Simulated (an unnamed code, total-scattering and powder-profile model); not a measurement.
**A powder scan of LiCu5**

Simulated profile: kinematic lines, pseudo-Voigt shape with a Gaussian part from the instrument and a Lorentzian part 0.9λ/(D cos θ) + 4ε tan θ from the sample; no absorption or asymmetry.

Set-up: X-rays of λ = 0.8266 Å; 2° to 55° in steps of 0.003°; instrument width H² = U tan²θ + V tan θ + W with U = 0.000876, V = -0.00015, W = 0.00019 deg²; strongest peak 10000 counts, Poisson noise, background 1 % of it at low angle. The phase is pure LiCu5. The structure is made up (other elements in a known structure type) and was relaxed with DFT (PBE) in that symmetry; it need not be stable. Peaks picked from the smoothed scan:

```tsv
2θ (°)	height	FWHM (°)
11.237	100.0	0.086
11.627	8.1	0.067
19.529	6.9	0.093
22.586	19.3	0.050
22.783	67.4	0.099
23.372	28.5	0.091
25.471	72.6	0.102
25.999	16.9	0.092
30.023	9.3	0.107
30.636	2.8	0.097
32.728	7.7	0.110
34.161	0.9	0.115
36.197	10.7	0.116
38.400	6.3	0.120
39.648	9.6	0.117
40.723	6.3	0.113
41.339	2.4	0.152
42.377	8.2	0.123
46.536	8.3	0.133
47.719	5.1	0.166
48.039	2.3	0.086
49.265	1.0	0.122
49.999	2.0	0.138
50.518	0.9	0.102
52.323	0.8	0.153
53.462	0.8	0.142
54.764	2.4	0.142
```

Picked widths are read at half the prominence, so those of peaks with close neighbours or at the end of the range are artefacts.

Q: What cell do the peaks give, and how far can it be trusted?

On hexagonal axes (1/d² = 4(h² + hk + k²)/(3a²) + l²/c²) the peaks free of neighbours at other d are 11.237° = 100, 11.627° = 001, 19.529° = 110, 23.372° = 002, 25.471° = 201, 25.999° = 102, 30.023° = 210, 30.636° = 112, 32.728° = 202, 36.197° = 301, 38.400° = 212, 39.648° = 220, 40.723° = 113, 42.377° = 203, 46.536° = 222, 49.999° = 303, 54.764° = 411. Least squares on the picked positions gives a = 4.8746 Å, c = 4.0809 Å, r.m.s. 0.0025° in 2θ. The other picked peaks are weak, overlap or lie at the end of the range, and are left out of the fit.

The simulation used a = 4.8745 Å, c = 4.0811 Å in P6/mmm, with crystallites of 60 nm and microstrain 0.0005; 34 lines above 0.2 % of the strongest lie in the range and 27 maxima were picked. The fitted edges miss the true ones by up to 0.0002 Å.

In the true structure no condition holds for general hkl: the lattice is primitive. The space group sets no further condition on zones or rows. Absences alone leave P3, P-3, P312, P321, P3m1, P31m, P-31m, P-3m1, P6, P-6, P6/m, P622, P6mm, P-6m2, P-62m and P6/mmm; intensities must choose among them.

The run (unnamed code, cell relaxation, PBE, spin-polarised, LiCu5, 6 atoms, k-mesh 7×7×8, cutoff 420 eV) took 73 s on 4 threads of Arm Neoverse V1, shared host.

[Logs are printed without paths, hosts, clocks, repeated set-up lines and the standing remarks that a program may print on its own settings, such as how far it seeks lower states.]

[A formula made up here can match a known compound.]
